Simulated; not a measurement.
# Hybrid functionals on glassy Ba4.1Hf30.6O65.3 (121 atoms), part 2 of 2

Aim: see how levels and forces of glassy Ba4.1Hf30.6O65.3 (121 atoms) change from semilocal to hybrid functionals, and at what cost.

Kohn-Sham DFT, PBE, PAW (set soft_2), plane waves.

The cell: 5 Ba, 37 Hf and 79 O. The quench rate of 20 K/ps is many orders above laboratory rates. The network of bonds at the start is that of the classical potential that made the cell. Sampling is at Γ alone, for a cell whose shortest periodic width is 12 Å. No spin–orbit coupling is included.

So far. Step 8 (Functional B3LYP): Forces differ from the reference by 70 meV/Å r.m.s., 11 % of their size; the gap by +1.8 eV. It took 1.9 min and 23 cycles; the reference's time can't be set against it, since the two runs asked for unlike analyses. Step 9 (Another try, on a changed input): The fault in the input: a radius in the wrong unit (support_functions.accuracy = "low" and support_functions.radius = "4 eV"). The fix is to give the radius as a length.

## (11) What the reference run shows (continued)

Electrostatic potential energy in the ac plane at fractional y = 0.112, with atoms of Ba and Hf and O within 0.2 Å of it. With pseudopotentials it is smooth inside the atoms' cores, unlike the true potential.

Ten even steps from '0' (-28 eV) to '9' (18 eV), each cell a mean:
```
997300015720058888999999999999999
887300015862379999999999989888899
247642257899999999999999646766775
469887789999999999876678657765676
999999999999999998741126899887889
999999999888899998620004799999999
999999987667889998741126899998999
999899874223688999876678999987899
886589851001478999999999999987666
588899862102578999999999999974101
379999986546789999999999999862000
579999998888999999998888986774101
899999999744799999887667710177666
999999999300489998777667730289889
999988999622689999888778998999999
998655789988889999999999999999999
975201258999999999999999999986689
873000047899999999999999999940039
974100157999999999999988666751159
987433578999999999999974101477899
998888899999999999755772010168999
999999999999998888300473000379999
999877789999998778623787545789999
998632257873478778999999888999999
```
Columns run along a (11.8 Å; values clipped at the 3rd and 97th percentile), rows up along c (11.8 Å). Atoms in or near the plane, at fractional coordinates: Ba at (0.14, 0.25), Hf at (0.77, 0.13), Hf at (0.17, 0.95), O at (0.32, 0.42), O at (0.35, 0.97), O at (0.80, 0.46), O at (0.60, 0.09), O at (0.90, 0.25).

Mean Löwdin charges: Ba +1.81, Hf +1.42, O -0.72 e (they miss 0.34 % of the electrons, so they add up to more than the cell's charge). The largest share in the top eV of filled states is O p (94 % of the projected weight), and in the lowest eV of empty states Hf d (81 % of the projected weight).

## (12) Local order

These statistics describe the geometry on which the runs were made.

Density 8.55 g/cm³, 13.73 Å³ an atom.

g(r), total and by pair (bins of 0.2 Å):

| r (Å) | total | O-O | O-Hf | O-Ba | Hf-Hf | Hf-Ba | Ba-Ba |
| --- | --- | --- | --- | --- | --- | --- | --- |
| 1.90 | 0.14 | 0.00 | 0.35 | 0.00 | 0.00 | 0.00 | 0.00 |
| 2.10 | 3.57 | 0.00 | 8.93 | 0.00 | 0.00 | 0.00 | 0.00 |
| 2.30 | 0.62 | 0.00 | 1.55 | 0.00 | 0.00 | 0.00 | 0.00 |
| 2.50 | 0.35 | 0.58 | 0.19 | 0.54 | 0.00 | 0.00 | 0.00 |
| 2.70 | 1.11 | 2.17 | 0.13 | 2.54 | 0.00 | 0.00 | 0.00 |
| 2.90 | 1.44 | 2.80 | 0.19 | 2.83 | 0.11 | 0.00 | 0.00 |
| 3.10 | 1.07 | 1.99 | 0.14 | 2.06 | 0.59 | 0.00 | 0.00 |
| 3.30 | 1.03 | 1.54 | 0.23 | 0.61 | 2.49 | 0.31 | 0.00 |
| 3.50 | 0.75 | 0.64 | 0.66 | 0.68 | 1.42 | 1.76 | 0.00 |
| 3.70 | 1.00 | 0.45 | 1.00 | 0.63 | 2.89 | 4.21 | 0.00 |
| 3.90 | 0.94 | 0.41 | 1.08 | 0.43 | 2.60 | 2.59 | 0.00 |
| 4.10 | 1.11 | 0.99 | 1.10 | 1.19 | 1.28 | 2.53 | 0.00 |
| 4.30 | 0.92 | 0.82 | 1.11 | 0.73 | 0.58 | 1.18 | 0.00 |
| 4.50 | 0.86 | 0.54 | 1.33 | 0.91 | 0.24 | 0.72 | 2.70 |
| 4.70 | 0.99 | 0.76 | 1.46 | 0.68 | 0.35 | 0.49 | 0.00 |
| 4.90 | 1.10 | 1.04 | 1.31 | 1.58 | 0.36 | 0.44 | 4.40 |
| 5.10 | 1.02 | 1.09 | 1.13 | 0.90 | 0.48 | 0.56 | 2.06 |
| 5.30 | 1.19 | 1.48 | 0.92 | 1.67 | 0.92 | 0.51 | 0.00 |
| 5.50 | 1.00 | 1.30 | 0.71 | 1.39 | 0.76 | 0.58 | 0.00 |
| 5.70 | 1.07 | 1.27 | 0.83 | 1.13 | 1.25 | 0.99 | 0.00 |

Bonds by pair of elements; cutoffs follow the first minimum of g(r), held within bounds set by covalent radii, and pairs that aren't listed don't count as bonded:

| pair A-B | cutoff (Å) | bonds | mean length (Å) | spread (Å) | shortest (Å) | B about A | A about B |
| --- | --- | --- | --- | --- | --- | --- | --- |
| O-Hf | 2.82 | 226 | 2.15 | 0.126 | 1.98 | 2.86 | 6.11 |
| O-Ba | 3.29 | 40 | 2.89 | 0.203 | 2.47 | 0.506 | 8 |

The cutoff for O-Ba falls short of the minimum of g(r), so counts run low and odd coordinations can be artefacts.

How many atoms have how many bonded neighbours:

| element | mean | 2 | 3 | 4 | 5 | 6 | 7 | 8 | 9 | 10 |
| --- | --- | --- | --- | --- | --- | --- | --- | --- | --- | --- |
| Ba | 8 | 0 | 0 | 0 | 1 | 0 | 0 | 2 | 1 | 1 |
| Hf | 6.11 | 0 | 0 | 0 | 2 | 29 | 6 | 0 | 0 | 0 |
| O | 3.37 | 2 | 47 | 29 | 1 | 0 | 0 | 0 | 0 | 0 |

For some of the pairs, g(r) has its first main peak near 2.9 Å (O-O), 2.1 Å (O-Hf), 2.8 Å (O-Ba) and 3.7 Å (Hf-Ba).

Local excerpt of 13 atoms (numbers count through the whole input) about Hf7, which bears the longest force; x, y, z are measured from there.

| atom | x | y | z | distance (Å) | bonds | Löwdin charge (e) | Fx | Fy | Fz (eV/Å) |
| --- | --- | --- | --- | --- | --- | --- | --- | --- | --- |
| Hf7 | 0.00 | 0.00 | 0.00 | 0.00 | 6 | 1.41 | 2.28 | -1.45 | 2.17 |
| O117 | 0.41 | 0.96 | 1.71 | 2.00 | 3 | -0.68 | 0.02 | 0.59 | 0.35 |
| O71 | -0.88 | -0.38 | -1.83 | 2.07 | 3 | -0.65 | 0.20 | 0.59 | -0.06 |
| O74 | 0.29 | -1.79 | 1.02 | 2.08 | 3 | -0.74 | -0.33 | 0.23 | 0.55 |
| O54 | -2.14 | 0.03 | 0.36 | 2.17 | 4 | -0.76 | -0.55 | 0.61 | 0.11 |
| O47 | -0.39 | 1.98 | -0.79 | 2.17 | 3 | -0.71 | -0.82 | 0.65 | -0.28 |
| O98 | 2.10 | -0.45 | -0.59 | 2.23 | 4 | -0.74 | 0.04 | 0.71 | 0.23 |
| Hf36 | -2.29 | 1.16 | -1.49 | 2.97 | 6 | 1.39 | 0.70 | -0.21 | -1.30 |
| O86 | 2.44 | 2.53 | -0.42 | 3.54 | 3 | -0.68 | -0.09 | 0.07 | 0.00 |
| Hf21 | -3.13 | -1.68 | 1.05 | 3.71 | 6 | 1.44 | 0.03 | -1.42 | -0.02 |
| Hf25 | -0.49 | -1.61 | -3.35 | 3.74 | 6 | 1.46 | 0.11 | -0.26 | 0.13 |
| O51 | 1.39 | -2.20 | -2.70 | 3.75 | 3 | -0.65 | 0.33 | 0.00 | -0.19 |
| Ba1 | 3.08 | -0.72 | 2.04 | 3.76 | 9 | 1.81 | -0.81 | 0.18 | -0.30 |

The column of bonds counts only the pairs O-Hf within 2.82 Å, O-Ba within 3.29 Å; other neighbours, such as metal atoms beside each other in a compound, aren't counted, and periodic images can show an atom twice.

## (13) Summary of results

```yaml
free_energy_per_atom: -5425.3030 eV/atom
pressure: -2.896 GPa
r_m_s_force_component: 0.6479 eV/Å
spacing_of_highest_filled_and_lowest_empty_level: 3.232 eV
wall_time_of_the_7_dft_runs: 6.2 min
```

**Reading.** In order of size, the gap is 3.08 eV (LDA), 3.15 eV (PBEsol), 3.23 eV (PBE), 3.65 eV (r2SCAN), 4.70 eV (HSE06), 5.03 eV (B3LYP) and 5.46 eV (PBE0). Among the changes of functional, dispersion, potentials or spin set against this reference, functional LDA moves the forces most, by 141 meV/Å r.m.s. (22 %). The gap changes by +1.47 eV with HSE06.

The highest filled and lowest empty levels differ by 3.23 eV (at Γ alone); a semilocal functional tends to put such gaps too low. In a disordered cell it changes from sample to sample, and tail or defect levels can set it.

What to keep in mind: The force components of 0.65 eV/Å r.m.s. reflect the temperature of the frame as well as the gap between the generating potential and DFT. The pressure of -2.9 GPa is that of one thermal frame, in which the classical model's bond lengths enter as well as the volume, without the kinetic term.

Calculation beside experiment:

| quantity | measured | this cell | difference | method of the measurement |
| --- | --- | --- | --- | --- |
| nearest Hf–O distance | 2.08 Å | 2.12 Å | +1.9 % | EXAFS fit |

The cell differs from the measured distances by up to 1.9 %. Distances of this cell are positions of the first main peak of g(r), or bond means where the peak is narrow; means over all bonds within a cutoff lie farther out for broad shells. The network comes from the model that made the cell; DFT did not move the atoms, so distances and counts test that model.

Run time: 5.5 s on 1 × NVIDIA H100 80GB HBM3 with 6 threads of AMD EPYC 7R13 (Zen 3), shared host (SCF and DOS, PBE, Ba5Hf37O79, 121 atoms, k-mesh 1×1×1, cutoff 420 eV).

[Logs are printed without paths, hosts, clocks, repeated set-up lines and the standing remarks that a program may print on its own settings, such as how far it seeks lower states.]

[Hosts, paths, dates, database ids (printed as entryN), source tags and the programs' standing remarks are cut or masked in the printed files.]
